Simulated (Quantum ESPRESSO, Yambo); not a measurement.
# A GW chain in Yambo: BiTeBr (1T monolayer (Janus)), part 2 of 3

How does a plane-wave GW calculation on BiTeBr (1T monolayer (Janus)) run from the first input to the gap?

Quantum ESPRESSO 7.5 and Yambo 5.3.0; PBE and many-body steps on it, plane waves. Known limits of the many-body steps: not at the basis limit; no spin-orbit coupling.

So far. Step 2 (Ground state): The gap is indirect, with the least direct gap 0.20 eV higher. Step 3 (Bands along the symmetry lines): The gap is 1.622 eV, +0.004 eV from the run before at this level.

**4. Empty states on the mesh, 6×6×1 mesh, 380 bands**

Level of this step: DFT, PBE, plane waves, norm-conserving pseudopotentials (Quantum ESPRESSO).

The sums over transitions need many empty states on a uniform mesh; this step solves for them.

pw.in reads:

```
&control
  calculation = 'nscf'
  prefix = 'x'
  outdir = 'o'
  pseudo_dir = 'pseudo'
/
&system
  ibrav = 0
  nat = 3
  ntyp = 3
  ecutwfc = 88.0
  nbnd = 380
  force_symmorphic = .true.
/
&electrons
  conv_thr = 1e-9
  electron_maxstep = 80
  diago_full_acc = .true.
  diago_thr_init = 5e-6
/
ATOMIC_SPECIES
  Bi 208.98 Bi.upf
  Te 127.6 Te.upf
  Br 79.904 Br.upf
CELL_PARAMETERS angstrom
  4.3492585185 -0.0000000001 0.0000000000
  -2.1746292591 3.7665683647 0.0000000000
  0.0000000000 0.0000000000 16.0000000000
ATOMIC_POSITIONS crystal
  Bi 0.0000000000 0.0000000000 0.5014237274
  Te 0.3333333333 0.6666666667 0.6107572667
  Br 0.6666666667 0.3333333333 0.3878190059
K_POINTS automatic
  6 6 1 0 0 0
```

Started as:

```bash
OMP_NUM_THREADS=1 mpirun -n 8 pw.x -nk 4 -in pw.in > pw.out
```

Output:

```text
[banner, memory and clock lines left out]
Program PWSCF v.7.5 starts

     Atomic positions and unit cell read from directory:
     o/x.save/

     Message from routine setup:
     using ibrav=0 with symmetry is DISCOURAGED, use correct ibrav instead

     bravais-lattice index     =            0
     lattice parameter (alat)  =       8.2189  a.u.
     unit-cell volume          =    1768.7956 (a.u.)^3
     number of atoms/cell      =            3
     number of atomic types    =            3
     number of electrons       =        64.00
     number of Kohn-Sham states=          380
     kinetic-energy cutoff     =      88.0000  Ry
     charge density cutoff     =     352.0000  Ry
     Exchange-correlation= PBE
                           (   1   4   3   4   0   0   0)

     celldm(1)=   8.218907  celldm(2)=   0.000000  celldm(3)=   0.000000
     celldm(4)=   0.000000  celldm(5)=   0.000000  celldm(6)=   0.000000

     crystal axes: (cart. coord. in units of alat)
               a(1) = (   1.000000  -0.000000   0.000000 )
               a(2) = (  -0.500000   0.866025   0.000000 )
               a(3) = (   0.000000   0.000000   3.678788 )

     reciprocal axes: (cart. coord. in units 2 pi/alat)
               b(1) = (  1.000000  0.577350 -0.000000 )
               b(2) = (  0.000000  1.154701 -0.000000 )
               b(3) = ( -0.000000 -0.000000  0.271829 )
     Pseudo is Norm-conserving + core correction, Zval = 23.0
     Generated using ONCVPSP code by D. R. Hamann
     Using radial grid of 1484 points,  7 beta functions with:
     Pseudo is Norm-conserving + core correction, Zval = 24.0
     Generated using ONCVPSP code by D. R. Hamann
     Using radial grid of 1294 points,  8 beta functions with:
     Pseudo is Norm-conserving + core correction, Zval = 17.0
     Generated using ONCVPSP code by D. R. Hamann
     Using radial grid of 1098 points,  6 beta functions with:
     Bi               23.00   208.98000     Bi( 1.00)
     Te               24.00   127.60000     Te( 1.00)
     Br               17.00    79.90400     Br( 1.00)

      6 Sym. Ops. (no inversion) found

   Cartesian axes

     site n.     atom                  positions (alat units)
         1        Bi     tau(   1) = (   0.0000000   0.0000000   1.8446316  )
         2        Te     tau(   2) = (  -0.0000000   0.5773503   2.2468465  )
         3        Br     tau(   3) = (   0.5000000   0.2886751   1.4267039  )

     number of k points=     7
                       cart. coord. in units 2pi/alat
        k(    1) = (   0.0000000   0.0000000   0.0000000), wk =   0.0555556
        k(    2) = (   0.0000000   0.1924501   0.0000000), wk =   0.3333333
        k(    3) = (   0.0000000   0.3849002   0.0000000), wk =   0.3333333
        k(    4) = (  -0.0000000  -0.5773503   0.0000000), wk =   0.1666667
        k(    5) = (   0.1666667   0.2886751   0.0000000), wk =   0.3333333
        k(    6) = (   0.1666667   0.4811252   0.0000000), wk =   0.6666667
        k(    7) = (   0.3333333   0.5773503   0.0000000), wk =   0.1111111

     Dense  grid:   197395 G-vectors     FFT dimensions: (  50,  50, 192)

     The potential is recalculated from file :
     o/x.save/charge-density

     Starting wfcs are   35 randomized atomic wfcs +  345 random wfcs

     Band Structure Calculation

     End of band structure calculation

          k = 0.0000 0.0000 0.0000 ( 24667 PWs)   bands (ev):

  -158.9469-153.6582-108.9747-108.9747-108.9545 -91.7378 -91.7378 -91.7365
   -60.3913 -60.3893 -60.3893 -60.3817 -60.3817 -36.2344 -36.2344 -36.2167
   -36.2167 -36.2093 -22.9973 -22.9973 -22.9901 -22.9846 -22.9846 -14.6396
   -12.1235  -8.5971  -2.2694  -2.1488  -2.1488  -1.0165  -0.8780  -0.8780
[...]
[... 36 further rows ...]
[...]
70.7521  70.7837  70.7906  70.7906

          k = 0.0000 0.1925 0.0000 ( 24667 PWs)   bands (ev):

  -158.9469-153.6582-108.9747-108.9747-108.9545 -91.7378 -91.7378 -91.7365
[...]
[... 36 further rows ...]
[...]
70.2681  70.3333  70.5054  70.5212

          k = 0.0000 0.3849 0.0000 ( 24679 PWs)   bands (ev):

  -158.9469-153.6582-108.9747-108.9747-108.9545 -91.7378 -91.7378 -91.7365
[...]
18.0265  18.1372  18.3894  18.8417  19.2005  19.4555  19.8134  19.8317
     [... 36 further rows ...]
    67.5369  67.6670  67.8105  67.8644  67.8762  68.1304  68.2306  68.2560
    68.5568  68.7054  68.7615  68.9448

          k =-0.0000-0.5774 0.0000 ( 24662 PWs)   bands (ev):

     [... further k-points ...]

     highest occupied, lowest unoccupied level (ev):    -0.7034    0.9401

     XML data file, pseudopotentials, collected wavefunctions
```

Elapsed: 2.6 min, on 8 MPI ranks of Arm Neoverse V2, shared host; peak memory 3.7 GiB; 21 min of CPU time.

Numbers from this step:

* gap: 1.644 eV
* k of the valence top: 0, 0.1667, 0
* k of the conduction bottom: 0, 0, 0
* least direct gap: 1.818 eV
* k points computed: 7
* lowest point of the top converged band, above the valence top: 69.5591 eV

On this mesh the gap is 1.644 eV.

**5. Conversion and set-up**

This step: Yambo 5.3.0; conversion and set-up on PBE, plane waves, norm-conserving pseudopotentials.

The states are converted to the many-body program's format and the q mesh is built.

Started as:

```bash
(cd o/x.save; p2y > p2y.log; mv SAVE ../..); yambo > setup.log
```

Output:

```text
 Yambo, version 5.3.0

 [02] CORE Variables Setup
 =========================

  [02.01] Unit cells
  ==================

  Cell kind             :  HCP
  Atoms in the cell     :  Bi  Te  Br
  number of Bi atoms    :  1
  number of Te atoms    :  1
  number of Br atoms    :  1

  List of atomic masses
  Mass of Bi    :  208.9800
  Mass of Te    :  127.6000
  Mass of Br    :  79.90400

  List of atomic coordinates    : [cc]
  Bi1       :   0.00000   0.00000  15.16086  order 1
  Te1       : -0.22197E-09   4.7452       18.467      order 2
  Br1       :   4.10945   2.37259  11.72595  order 3

  Alat factors          :   8.21891   7.11778  30.23562 [a.u.]
  Direct lattice volume :   1768.80    [a.u.]
  Direct lattice vectors:  A[ 1 ]  A[ 2 ]  A[ 3 ]
   A[ 1 ]:   1.0000     -0.26549E-10   0.0000      [iru]
    8.2189     -0.18897E-09   0.0000      [cc]
   A[ 2 ]: -0.500000  1.000000  0.000000  [iru]
  -4.109454  7.117783  0.000000  [cc]
   A[ 3 ]:  0.000000  0.000000  1.000000  [iru]
    0.00000   0.00000  30.23562  [cc]

  Recip. lattice volume :  0.140237 [a.u.]
  Recip. lattice vectors:  B[ 1 ]  B[ 2 ]  B[ 3 ]
   B[ 1 ]:  1.000000  0.500000  0.000000  [iku]
   0.764479  0.441372 -0.000000  [cc]
   B[ 2 ]:  0.26549E-10   1.0000       0.0000      [iku]
   0.20296E-10  0.88274      -0.0000      [cc]
   B[ 3 ]:  0.000000  0.000000  1.000000  [iku]
  -0.000000 -0.000000  0.207807  [cc]

  [02.02] Symmetries
  ==================

  Inversion symmetry    : yes
  Spatial inversion     : no
  Inversion index       :   7
  K-space Time-reversal : yes
  Magnetic symmetries   : no
  Time-reversal derived K-space symmetries:   7  12
  Group table correct   : yes
  Symmetries units      :  [cc]

   [S  1]:   1.0000     -0.47194E-27   0.0000     -0.14313E-16   1.0000       0.0000       0.0000       0.0000       1.0000
   [S  2]: -0.500000  0.866025  0.000000 -0.866025 -0.500000  0.000000  0.000000  0.000000  1.000000
   [S  3]: -0.500000 -0.866025  0.000000  0.866025 -0.500000  0.000000  0.000000  0.000000  1.000000
   [S  4]:  -1.0000      0.45985E-10   0.0000      0.79648E-10   1.0000       0.0000       0.0000       0.0000       1.0000
   [S  5]:  0.500000  0.866025  0.000000  0.866025 -0.500000  0.000000  0.000000  0.000000  1.000000
   [S  6]:  0.500000 -0.866025  0.000000 -0.866025 -0.500000  0.000000  0.000000  0.000000  1.000000
   [S* 7]:  -1.0000      0.47194E-27  -0.0000      0.14313E-16  -1.0000      -0.0000      -0.0000      -0.0000      -1.0000
   [S* 8]:  0.500000 -0.866025 -0.000000  0.866025  0.500000 -0.000000 -0.000000 -0.000000 -1.000000
   [S* 9]:  0.500000  0.866025 -0.000000 -0.866025  0.500000 -0.000000 -0.000000 -0.000000 -1.000000
   [S*10]:   1.0000     -0.45985E-10  -0.0000     -0.79648E-10  -1.0000      -0.0000      -0.0000      -0.0000      -1.0000
   [S*11]: -0.500000 -0.866025 -0.000000 -0.866025  0.500000 -0.000000 -0.000000 -0.000000 -1.000000
[...]
K/Q-points units:
  rlu = crystal or reduced units; cc = cartesian coordinates; iku = interal k-units

  K [1]          [rlu]:  0.000000  0.000000  0.000000
         WF components:  24667
  K [2]          [rlu]:  0.19457E-26  0.16667       0.0000
         WF components:  24667
  K [3]          [rlu]:  0.22219E-26  0.33333       0.0000
         WF components:  24679
  K [4]          [rlu]: -0.90414E-26 -0.50000       0.0000
         WF components:  24662
  K [5]          [rlu]:  0.166667  0.166667  0.000000
         WF components:  24644
  K [6]          [rlu]:  0.166667  0.333333  0.000000
         WF components:  24656
  K [7]          [rlu]:  0.333333  0.333333  0.000000
         WF components:  24630

  [02.05] Energies & Occupations
  ==============================

  [X] === General ===
  [X] Electronic Temperature                        :  0.000000  0.000000 [eV K]
  [X] Bosonic    Temperature                        :  0.000000  0.000000 [eV K]
  [X] Finite Temperature mode                       : no
  [X] El. density                                   :  0.24417E+24 [cm-3]
  [X] Fermi Level                                   : -0.703440 [eV]

  [X] === Gaps and Widths ===
  [X] Conduction Band Min                           :  1.643561 [eV]
  [X] Valence Band Max                              :  0.000000 [eV]
  [X] Filled Bands                                  :   32
  [X] Empty Bands                                   :    33   380
  [X] Direct Gap                                    :  1.818147 [eV]
  [X] Direct Gap localized at k                     :  1
  [X] Indirect Gap                                  :  1.643561 [eV]
  [X] Indirect Gap between kpts                     :  2  1
  [X] Last valence band width                       :  0.684157 [eV]
  [X] 1st conduction band width                     :  1.460528 [eV]

  E @ K [1]:  [eV]
  -158.2434 -152.9548 -108.2712 -108.2712 -108.2511  -91.0343  -91.0343  -91.0331
[...]
occ @ K [1]
[...]
E @ K [2]:  [eV]
[...]
occ @ K [2]
[...]
E @ K [3]:  [eV]
[...]
occ @ K [3]
[...]
E @ K [4]:  [eV]
[...]
occ @ K [4]
[...]
E @ K [5]:  [eV]
[...]
occ @ K [5]
[...]
E @ K [6]:  [eV]
[...]
occ @ K [6]
[...]
E @ K [7]:  [eV]
[...]
occ @ K [7]
[...]
0.000000  0.000000  0.000000  0.000000  0.000000  0.000000  0.000000  0.000000
   0.000000  0.000000  0.000000  0.000000  0.000000  0.000000  0.000000  0.000000

 [03] Transferred momenta grid and indexing
 ==========================================

 IBZ Q-points                                      :   7
 BZ  Q-points                                      :   36

 K/Q-points units:
 rlu = crystal or reduced units; cc = cartesian coordinates; iku = interal k-units

 Q [1]          [rlu]:  0.000000  0.000000  0.000000
 Q [2]          [rlu]: -0.27545E-17  0.16667       0.0000
 Q [3]          [rlu]: -0.55089E-17  0.33333       0.0000
 Q [4]          [rlu]:  0.82634E-17 -0.50000       0.0000
 Q [5]          [rlu]:  0.166667  0.166667  0.000000
 Q [6]          [rlu]:  0.166667  0.333333  0.000000
 Q [7]          [rlu]:  0.333333  0.333333  0.000000

  [03.01] X indexes
  =================

   [03.01.01] Sigma indexes
   ========================

 [06] Game Over & Game summary
```

(Continued in part 3 of 3.)

[Paths, hosts, dates, memory and timing lines, banners, echoed tables and standing remarks are left out of the program output.]

[Logs are printed without paths, hosts, clocks, repeated set-up lines and the standing remarks that a program may print on its own settings, such as how far it seeks lower states.]

[Runs of the session that timed out or met a known fault of the program may be left out.]

[Hosts, paths, dates, database ids (printed as entryN), source tags and the programs' standing remarks are cut or masked in the printed files.]
